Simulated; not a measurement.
# Bismuthene bilayer (AA') in a perpendicular field

Wanted: the out-of-plane response of the bismuthene bilayer (AA'). A positive field points along +c.

Program: an electronic-structure code. Level of theory: plane-wave DFT, PBEsol-D3(BJ), built-in PAW, in the first sound run; inputs show where later runs differ. Results are calculated unless marked as measured.

## Step 1: The structure

The cell holds 4 atoms: 4 Bi. Its edges and angles: a = 4.340 Å, b = 4.340 Å, c = 24.480 Å, α = 90.0°, β = 90.0°, γ = 120.0°. Regions: layer 1: bismuthene, 2 atoms (2 Bi); layer 2: bismuthene, 2 atoms (2 Bi). Vacuum lies along c.

## Step 2: Relaxation

The starting cell is a guess, so the in-plane lattice and the atoms are relaxed first, with the slab cut off from its images along the normal. The program lengthens the vector along the normal by itself, so c and the volume that it reports differ from the typed ones.

The input, input.yaml:

```yaml
crystal:
  lattice:
    - [4.34, 0.0, 0.0]
    - [-2.17, 3.7585502524, 0.0]
    - [0.0, 0.0, 24.48]
  atoms:
    - { symbol: Bi, position: [0.6666666667, 0.3333333333, 0.3676470588] }
    - { symbol: Bi, position: [0.3333333333, 0.6666666667, 0.4387254902] }
    - { symbol: Bi, position: [0.3333333333, 0.6666666667, 0.5612745098] }
    - { symbol: Bi, position: [0.6666666667, 0.3333333333, 0.6323529412] }
  periodic: [true, true, false]
kpoints:
  mp_grid: { grid: [12, 12, 1] }
hamiltonian:
  xc: pbesol
  dispersion: d3bj
scf:
  occupations: { method: fermi_dirac, width: 0.05 }
  convergence: { dr2_threshold: 1.0e-09 }
relax:
  f_tol: 0.004
  max_steps: 90
  cell: {}
output:
  write_potential: true
  write_density: true
  volumetric_format: npy
```

The run is started by

```bash
> dft run input.yaml --threads 4 --pin off --max-ram 6144MiB --backend cpu --events-out ev --progress --plain --runs-dir out
```

Numbers of over 12 decimals in the logs are rounded to 6 here.

Log:

```text
Warning: crystal.periodic: the lattice vector that does not repeat stood 0.000° off the slab's normal, 24.480 Å along it as the deck builds it. The run solves the slab on a vector along the normal, 36.760 Å long, with every atom where it was (on the deck's vector they left 18.00 Å outside them, and the widest stretch free of ions among them is 3.00 Å). A fractional position that the run reports is one of the run's ce [...]
Warning: relax.cell: scf.convergence.dr2_threshold = 1e-9 eV is looser than the 1.4728061078e-10 eV advised for a relaxation that steers and ends on the stress (1e-10 eV for each atom of the cell: 4, times the square of relax.cell.stress_2d_tol = 0.05 N/m over 16.5 Å (the atoms' height at the walk's start and 5 Å past either face), 3.034e-2 GPa, over a crystal's default 0.05). What an SCF threshold leaves in a stress goes as its square root, and in the free energy as the threshold itself, and one threshold admits the most on a small cell: [figures from the program's tests cut] Set scf.convergence.dr2_threshold to 1.4728061078e-10 eV or tighter. [rest of the remark cut]
crystal.periodic: the lattice vector that does not repeat stood 0.000° off the slab's normal, 24.480 Å along it as the deck builds it. The run solves the slab on a vector along the normal, 36.760 Å long, with every atom where it was (on the deck's vector they left 18.00 Å outside them, and the widest stretch free of ions among them is 3.00 Å). A fractional position that the run reports is one of the run's cell, which [...]
Engine: dft, aarch64-unknown-linux-gnu
Pseudopotentials: kind: paw
Pseudopotential: Bi, paw, valence charge 15, recommended cutoff 420 eV (normal), Bi.paw
Functional definition: PBEsol
  exchange = pbesol_x
  correlation = pbesol_c
Crystal: 4 atoms, lattice volume = 599.633 Å³
Basis set: ecut = 420 eV, 11829 PW (Γ), exchange–correlation on 60×60×500 points (8 copies of the dense FFT grid, shifted against one another)
Bands: 36, of which v1, the nominal top of the filled ones, is band 30 counted from 1 (29 counted from 0)
Symmetry: 12 space group operations
Space group: P-6m2 (ITA 187), of the structure as read, at distance tolerance 8.4e-5 Å
k-points: 19 of 144 (time reversal used)
Non-local potential: Bi, projectors of the file, l = 0: 2, l = 1: 2, l = 2: 2, l = 3: 2
PAW form: soft (Blöchl's): semilocal exchange-correlation on the pseudo side does not see the compensation charge
PAW frozen core: Bi, regenerated for the run's functional, and the local potential with it (the file was generated under x = pbe(κ = 0.804, μ = 0.219515), c = pbe(β = 0.066725))
PAW one-centre angular grid: Bi, 590 points (default); XC on 64 Gauss nodes
Initial density: superposition of atomic densities (neutral atoms: chi_scale 0, normalization atom), corrected by the library's trained network
Initial wavefunctions: pseudopotential atomic-orbital guess
Functional: x = pbesol(κ = 0.804, μ = 0.123457), c = pbesol(β = 0.046)
SCF iter   1: F=—  HF=-48968.039546 eV  |F-HF|=—  |Δ(HF+E_count)|=         —  Δρ=1.02e-3  dr2=2.39e-2  ethr=1.77e-3  ⟨swp⟩=15.3  Hψ=4712  notcnv=0
preconditioner: auto → LDOS  [metal: Δε(μ)=0.070 eV  Ē_g=7.103 eV  σ=0.050 eV  W_gap=0.32  n_scr=74 (ndim 8)  ℏωp=6.5 eV  f_vac=0.710  D(μ)=2.28/eV (n_scr^D=8)  β→1.0]
SCF iter   2: F=—  HF=-48968.040452 eV  |F-HF|=—  |Δ(HF+E_count)|=   9.06e-4  Δρ=7.12e-4  dr2=7.93e-3  ethr=3.99e-5  ⟨swp⟩=3.1  Hψ=1690  notcnv=0  defer=7
SCF iter   3: F=—  HF=-48968.039169 eV  |F-HF|=—  |Δ(HF+E_count)|=   1.28e-3  Δρ=2.13e-4  dr2=1.00e-3  ethr=1.32e-5  ⟨swp⟩=2.8  Hψ=1370  notcnv=0  defer=7
SCF iter   4: F=—  HF=-48968.039027 eV  |F-HF|=—  |Δ(HF+E_count)|=   1.41e-4  Δρ=4.90e-5  dr2=4.09e-5  ethr=1.67e-6  ⟨swp⟩=3.0  Hψ=1408  notcnv=0  defer=7
SCF iter   5: F=—  HF=-48968.039041 eV  |F-HF|=—  |Δ(HF+E_count)|=   1.34e-5  Δρ=1.78e-5  dr2=4.14e-6  ethr=6.81e-8  ⟨swp⟩=2.5  Hψ=1307  notcnv=0  defer=7
SCF iter   6: F=—  HF=-48968.039104 eV  |F-HF|=—  |Δ(HF+E_count)|=   6.27e-5  Δρ=7.14e-6  dr2=1.05e-6  ethr=6.90e-9  ⟨swp⟩=3.0  Hψ=1427  notcnv=0  defer=7
SCF iter   7: F=—  HF=-48968.039104 eV  |F-HF|=—  |Δ(HF+E_count)|=   6.24e-9  Δρ=2.65e-6  dr2=9.66e-8  ethr=1.75e-9  ⟨swp⟩=2.6  Hψ=1379  notcnv=0  defer=7
SCF iter   8: F=—  HF=-48968.039104 eV  |F-HF|=—  |Δ(HF+E_count)|=   4.26e-9  Δρ=7.20e-7  dr2=8.49e-9  ethr=1.61e-10  ⟨swp⟩=3.0  Hψ=1521  notcnv=0  defer=7
SCF iter   9: F=—  HF=-48968.039104 eV  |F-HF|=—  |Δ(HF+E_count)|=   2.71e-8  Δρ=1.82e-7  dr2=1.20e-9  ethr=1.41e-11  ⟨swp⟩=3.6  Hψ=1312  notcnv=0  defer=7
SCF iter  10: F=-48968.039104 eV  HF=-48968.039104 eV  |F-HF|=8.73e-10  |Δ(HF+E_count)|=   1.25e-9  Δρ=5.14e-8  dr2=4.95e-11  ethr=1.67e-12  ⟨swp⟩=10.6  Hψ=4879  notcnv=0
SCF 1 converged in 10 iterations: F = -48968.039104 eV  dr2 = 4.95e-11
  greatest PAW one-centre occupation: 0.987 electrons in one spin orbital (limit 2), on the Bi atom at site 3 (counted from 0), in its partial waves of l = 2
relax step   1: F+E_penalty+E_count = -48968.03910357 eV  Δ(F+E_penalty+E_count) = +0.000e0 eV  max|allowed force component| = 1.561e0 eV/Å  Δτ_max = 0.0000 Å  P = -1.415 N/m  Ω = 599.633 Å³  fix = [c, alpha, beta]  reactions: c +0.000 N/m  (10 SCF iters, accepted)
Crystal: 4 atoms, lattice volume = 597.895 Å³
Basis set: ecut = 420 eV, 11721 PW (Γ), exchange–correlation on 60×60×500 points (8 copies of the dense FFT grid, shifted against one another)
Initial density: handed on by an earlier stage of this run
Initial wavefunctions: those handed on with the density
iter 1 solved again at ethr=1.43e-4 eV; its pass at ethr=3.10e-3 eV (dr2=8.56e-2 eV) is discarded
SCF iter   1: F=—  HF=-48968.272577 eV  |F-HF|=—  |Δ(HF+E_count)|=         —  Δρ=3.03e-3  dr2=8.51e-2  ethr=1.43e-4  ⟨swp⟩=2.3  Hψ=4687  notcnv=0
preconditioner: auto → LDOS  [insulator: Δε(μ)=0.170 eV  Ē_g=7.089 eV  σ=0.050 eV  W_gap=0.68  n_scr=74 (ndim 8)  ℏωp=6.4 eV  f_vac=0.707  D(μ)=0.72/eV (n_scr^D=4)  ε∞_Penn≈1.8  β→1.0]
SCF iter   2: F=—  HF=-48968.284997 eV  |F-HF|=—  |Δ(HF+E_count)|=   1.24e-2  Δρ=2.09e-3  dr2=1.90e-1  ethr=1.42e-4  ⟨swp⟩=3.6  Hψ=1568  notcnv=0
SCF iter   3: F=—  HF=-48968.258695 eV  |F-HF|=—  |Δ(HF+E_count)|=   2.63e-2  Δρ=5.13e-4  dr2=6.06e-3  ethr=1.42e-4  ⟨swp⟩=4.4  Hψ=1635  notcnv=0
SCF iter   4: F=—  HF=-48968.258142 eV  |F-HF|=—  |Δ(HF+E_count)|=   5.53e-4  Δρ=1.68e-4  dr2=4.23e-4  ethr=1.01e-5  ⟨swp⟩=3.3  Hψ=1447  notcnv=0
SCF iter   5: F=—  HF=-48968.258065 eV  |F-HF|=—  |Δ(HF+E_count)|=   7.66e-5  Δρ=3.69e-5  dr2=1.26e-5  ethr=7.05e-7  ⟨swp⟩=2.6  Hψ=1281  notcnv=0
[...]
SCF iter   4: F=—  HF=-48968.373288 eV  |F-HF|=—  |Δ(HF+E_count)|=   5.29e-3  Δρ=3.78e-4  dr2=5.67e-3  ethr=8.61e-5  ⟨swp⟩=2.0  Hψ=788  notcnv=0
SCF iter   5: F=—  HF=-48968.372633 eV  |F-HF|=—  |Δ(HF+E_count)|=   6.55e-4  Δρ=9.19e-5  dr2=2.95e-4  ethr=9.44e-6  ⟨swp⟩=2.4  Hψ=947  notcnv=0
SCF iter   6: F=—  HF=-48968.372577 eV  |F-HF|=—  |Δ(HF+E_count)|=   5.66e-5  Δρ=2.06e-5  dr2=1.40e-5  ethr=4.91e-7  ⟨swp⟩=2.1  Hψ=1183  notcnv=0
SCF iter   7: F=—  HF=-48968.372561 eV  |F-HF|=—  |Δ(HF+E_count)|=   1.59e-5  Δρ=7.23e-6  dr2=2.84e-7  ethr=2.33e-8  ⟨swp⟩=3.3  Hψ=1389  notcnv=0
SCF iter   8: F=—  HF=-48968.372637 eV  |F-HF|=—  |Δ(HF+E_count)|=   7.59e-5  Δρ=1.97e-6  dr2=1.38e-8  ethr=4.74e-10  ⟨swp⟩=3.7  Hψ=1785  notcnv=0
SCF iter   9: F=—  HF=-48968.372637 eV  |F-HF|=—  |Δ(HF+E_count)|=   1.08e-8  Δρ=6.29e-7  dr2=4.00e-9  ethr=2.30e-11  ⟨swp⟩=2.8  Hψ=1378  notcnv=0
SCF iter  10: F=-48968.372637 eV  HF=-48968.372637 eV  |F-HF|=6.55e-11  |Δ(HF+E_count)|=  7.79e-10  Δρ=1.07e-7  dr2=7.09e-11  ethr=1.67e-12  ⟨swp⟩=10.6  Hψ=5957  notcnv=0
SCF 3 converged in 10 iterations: F = -48968.372637 eV  dr2 = 7.09e-11
relax step   3: F+E_penalty+E_count = -48968.37263674 eV  Δ(F+E_penalty+E_count) = -1.145e-1 eV  max|allowed force component| = 2.640e-1 eV/Å  Δτ_max = 0.2000 Å  P = +0.127 N/m  Ω = 572.685 Å³  energy of the carried Pulay correction = +9.967e-4 eV  fix = [c, alpha, beta]  reactions: c +0.000 N/m  (10 SCF iters, accepted)
[...]
relax step   4: F+E_penalty+E_count = -48968.38703265 eV  Δ(F+E_penalty+E_count) = -1.440e-2 eV  max|allowed force component| = 3.108e-2 eV/Å  Δτ_max = 0.1027 Å  P = +0.100 N/m  Ω = 559.845 Å³  energy of the carried Pulay correction = +1.488e-3 eV  fix = [c, alpha, beta]  reactions: c +0.000 N/m  (9 SCF iters, accepted)
[...]
relax step   5: F+E_penalty+E_count = -48968.38716600 eV  Δ(F+E_penalty+E_count) = -1.333e-4 eV  max|allowed force component| = 3.990e-2 eV/Å  Δτ_max = 0.0198 Å  P = -0.105 N/m  Ω = 564.264 Å³  energy of the carried Pulay correction = +1.318e-3 eV  fix = [c, alpha, beta]  reactions: c +0.000 N/m  (7 SCF iters, accepted)
[...]
relax step   6: F+E_penalty+E_count = -48968.38746561 eV  Δ(F+E_penalty+E_count) = -2.996e-4 eV  max|allowed force component| = 8.745e-3 eV/Å  Δτ_max = 0.0058 Å  P = +0.014 N/m  Ω = 562.823 Å³  energy of the carried Pulay correction = +1.373e-3 eV  fix = [c, alpha, beta]  reactions: c +0.000 N/m  (7 SCF iters, accepted)
[...]
relax step   7: F+E_penalty+E_count = -48968.38746439 eV  Δ(F+E_penalty+E_count) = +1.214e-6 eV  max|allowed force component| = 5.714e-3 eV/Å  Δτ_max = 0.0070 Å  P = -0.024 N/m  Ω = 563.271 Å³  energy of the carried Pulay correction = +1.356e-3 eV  fix = [c, alpha, beta]  reactions: c +0.000 N/m  (7 SCF iters, accepted)
[...]
relax step   8: F+E_penalty+E_count = -48968.38748699 eV  Δ(F+E_penalty+E_count) = -2.260e-5 eV  max|allowed force component| = 2.812e-4 eV/Å  Δτ_max = 0.0027 Å  P = -0.001 N/m  Ω = 563.100 Å³  energy of the carried Pulay correction = +1.362e-3 eV  fix = [c, alpha, beta]  reactions: c +0.000 N/m  (7 SCF iters, accepted)
Initial wavefunctions: pseudopotential atomic-orbital guess (no wavefunctions were taken with the density)
iter 1 solved again at ethr=8.43e-8 eV; its pass at ethr=3.10e-3 eV (dr2=5.06e-5 eV) is discarded
SCF iter   1: F=—  HF=-48968.386439 eV  |F-HF|=—  |Δ(HF+E_count)|=         —  Δρ=3.74e-5  dr2=1.58e-6  ethr=8.43e-8  ⟨swp⟩=6.5  Hψ=7742  notcnv=0
SCF iter   2: F=—  HF=-48968.386050 eV  |F-HF|=—  |Δ(HF+E_count)|=   3.89e-4  Δρ=8.55e-6  dr2=2.64e-7  ethr=2.63e-9  ⟨swp⟩=3.1  Hψ=1503  notcnv=0
SCF iter   3: F=—  HF=-48968.386050 eV  |F-HF|=—  |Δ(HF+E_count)|=   1.22e-7  Δρ=2.37e-6  dr2=3.17e-8  ethr=4.40e-10  ⟨swp⟩=2.8  Hψ=1598  notcnv=0
SCF iter   4: F=—  HF=-48968.386050 eV  |F-HF|=—  |Δ(HF+E_count)|=   1.42e-8  Δρ=4.11e-7  dr2=2.00e-9  ethr=5.28e-11  ⟨swp⟩=2.5  Hψ=1376  notcnv=0
SCF iter   5: F=—  HF=-48968.386050 eV  |F-HF|=—  |Δ(HF+E_count)|=  1.46e-11  Δρ=2.87e-7  dr2=6.67e-9  ethr=1.67e-12  ⟨swp⟩=17.0  Hψ=6245  notcnv=0
SCF iter   6: F=-48968.386050 eV  HF=-48968.386050 eV  |F-HF|=3.64e-11  |Δ(HF+E_count)|=  4.87e-10  Δρ=2.85e-8  dr2=4.00e-11  ethr=1.67e-12  ⟨swp⟩=8.5  Hψ=4688  notcnv=0
SCF 9 converged in 6 iterations: F = -48968.386050 eV  dr2 = 4.00e-11
relax step   9: F+E_penalty+E_count = -48968.38604964 eV  Δ(F+E_penalty+E_count) = +1.437e-3 eV  max|allowed force component| = 3.749e-4 eV/Å  Δτ_max = 0.0000 Å  P = +0.000 N/m  Ω = 563.100 Å³  fix = [c, alpha, beta]  reactions: c +0.000 N/m  stress off target by 1.25e-4 N/m on what of the cell is left free  SCF on the basis re-selected at this cell (its energy is not comparable with the rows above)  (6 SCF iters)
basis re-selected at this cell: Δ(F+E_penalty+E_count) = +1.437e-3 eV, ΔP = +0.001 N/m vs the last step (what re-selecting the basis moved, of the pressure what is left beyond the Pulay correction that the steps carried, after the strain that the cell walked since its last selection, with what the two solves' SCF thresholds leave and, on support functions, any second-order correction that the steps lacked; it is no m [...]
SCF converged after 6 iterations
Free energy (F): -48968.386050 eV
Harris-Foulkes:  -48968.386050 eV  (|F-HF|=3.64e-11)
Internal energy: -48968.384274 eV  (E = F + TS)
E sigma→0 (E₀):  -48968.385162 eV
Entropy (-TS):   -0.001775 eV (-0.444 meV/atom)
Fermi energy:    -3.874188 eV
--- Per-component energies (eV) ---
  E_band       = -1254.355140
  E_kinetic    = 1212.704807
  E_local      = -131696.750359  (includes V_loc(G=0)·N_el)
  E_nonlocal   = 2244.787295
  E_hartree    = 64354.222068
  E_xc         = -599.530228
  E_vxc        = -574.579553  (∫ρ·V_xc dr)
  E_paw        = -42038.365115  (= ΣΔE_a)
  E_vpaw       = -1148.958146  (= ΣTr[D̂ρ^β])
  E_aug_tail   = -0.001851  (compensation charges beyond the density's cutoff)
  E_ewald      = 57555.361082
  E_disp       = -1.170982  (pairwise vdW)
  E_core_change = 0.359009  (= ΣΔE_core)
  E_smearing   = -0.001775  (= −TS)
  E_closure    = 0.000000  (closes the sum)
  Σ components = -48968.386050   (vs F -48968.386050, Δ=0.00e0)
--- Forces (eV/Å), atoms counted from 1 ---
  atom   1  Bi    -0.00000000     0.00000000     0.00005923
  atom   2  Bi    -0.00000000    -0.00000000     0.00037493
  atom   3  Bi    -0.00000000    -0.00000000    -0.00037493
  atom   4  Bi     0.00000000     0.00000000    -0.00005923
  max |Σ_I F_I| component: 9.25e-18 eV/Å
--- 2D stress c σ (N/m, compression-positive) ---
        0.000125       0.000000       0.000000
        0.000000       0.000125       0.000000
        0.000000       0.000000       0.000000
  P = ½ c Tr σ = 0.0001 N/m
--- Band table (eV; the first three rows and the last of 19) ---
  k-point 0: bands = [... 26 lower, -4.1154, -4.1154, -3.9658, -3.9658, -3.6551, -2.5996, -1.5882, -1.5882, ... 2 higher]
  k-point 1: bands = [... 26 lower, -4.9273, -4.2882, -4.2628, -4.1404, -2.8951, -2.1544, -1.9427, -1.5001, ... 2 higher]
  k-point 2: bands = [... 26 lower, -5.6746, -4.6733, -4.5284, -4.3772, -3.0854, -2.5068, -1.7253, -1.2419, ... 2 higher]
  k-point 18: bands = [... 26 lower, -6.9775, -6.5344, -6.2351, -5.8786, -3.4410, -2.6988, -1.7521, -1.6813, ... 2 higher]
  the weakly bound empty levels are not read free of the cell's end (no_gap_told)
--- Relaxed structure (8 steps of the walk, 8 accepted, 1 SCFs on fresh bases) ---
  F+E_penalty+E_count = -48968.38604964 eV   max|allowed force component| = 3.749e-4 eV/Å   (the final SCF, on the basis selected at the relaxed cell)
  cell:  # Å, volume = 563.0997 Å³
    - [4.205713, 0, 0.0]
    - [-2.102856, 3.642254, 0.0]
    - [0.0, 0.0, 36.760000002304]
  atoms:
    - { symbol: Bi, position: [0.666667, 0.333333, 0.235506] }
    - { symbol: Bi, position: [0.333333, 0.666667, 0.282918] }
    - { symbol: Bi, position: [0.333333, 0.666667, 0.383024] }
    - { symbol: Bi, position: [0.666667, 0.333333, 0.430435] }
```

Elapsed: 1.8 min, on 4 threads of Arm Neoverse V1, shared host; peak memory 1.1 GiB; 7.2 min of CPU time.

Step by step:

```
step  energy less that of the first step (eV)  largest force component (eV/Å)  volume (Å³)
   1                                   0.0000                          1.5612       599.63
   2                                  -0.2191                          0.6475       597.89
   3                                  -0.3335                          0.2640       572.68
   4                                  -0.3479                          0.0311       559.85
   5                                  -0.3481                          0.0399       564.26
   6                                  -0.3484                          0.0087       562.82
   7                                  -0.3484                          0.0057       563.27
   8                                  -0.3484                          0.0003       563.10
  9*                                  -0.3469                          0.0004       563.10
```

Relaxation steps marked * repeat the geometry before them on a plane-wave basis chosen anew for their cell, so energy and pressure can jump there.

The run keeps the 12 symmetry operations that it works with, so distortions that break them were not tested.

```
cell as run  before  after  change
      a (Å)   4.340  4.206  -3.1 %
      b (Å)   4.340  4.206  -3.1 %
```

The atoms that moved most (Å, along periodic axes as changes of fractional coordinates times the final cell, across vacuum about the mean position):

```
atom     dx     dy      dz  length
 Bi4  0.000  0.000   0.343   0.343
 Bi1  0.000  0.000  -0.343   0.343
 Bi2  0.000  0.000  -0.340   0.340
 Bi3  0.000  0.000   0.340   0.340
```

The relaxed structure:

```xyz
4
Lattice="4.2057 0.0000 0.0000 -2.1029 3.6423 0.0000 0.0000 0.0000 36.7600" Properties=species:S:1:pos:R:3
Bi    2.1029    1.2141    8.6572
Bi    0.0000    2.4282   10.4001
Bi    0.0000    2.4282   14.0799
Bi    2.1029    1.2141   15.8228
```

Numbers from this step:

```
energy at zero smearing : -48968.3852 eV
```

The lattice constant a goes from 4.340 to 4.206 Å.

[end of part 1 of 3]

[Logs are printed without paths, hosts, clocks, repeated set-up lines and the standing remarks that a program may print on its own settings, such as how far it seeks lower states.]

[Hosts, paths, dates, database ids (printed as entryN), source tags and the programs' standing remarks are cut or masked in the printed files.]

[Maps of the electrostatic potential energy from the program leave out the sawtooth potential of an applied field or a dipole correction, so their vacuum need not be flat; planar profiles and work functions include it.]
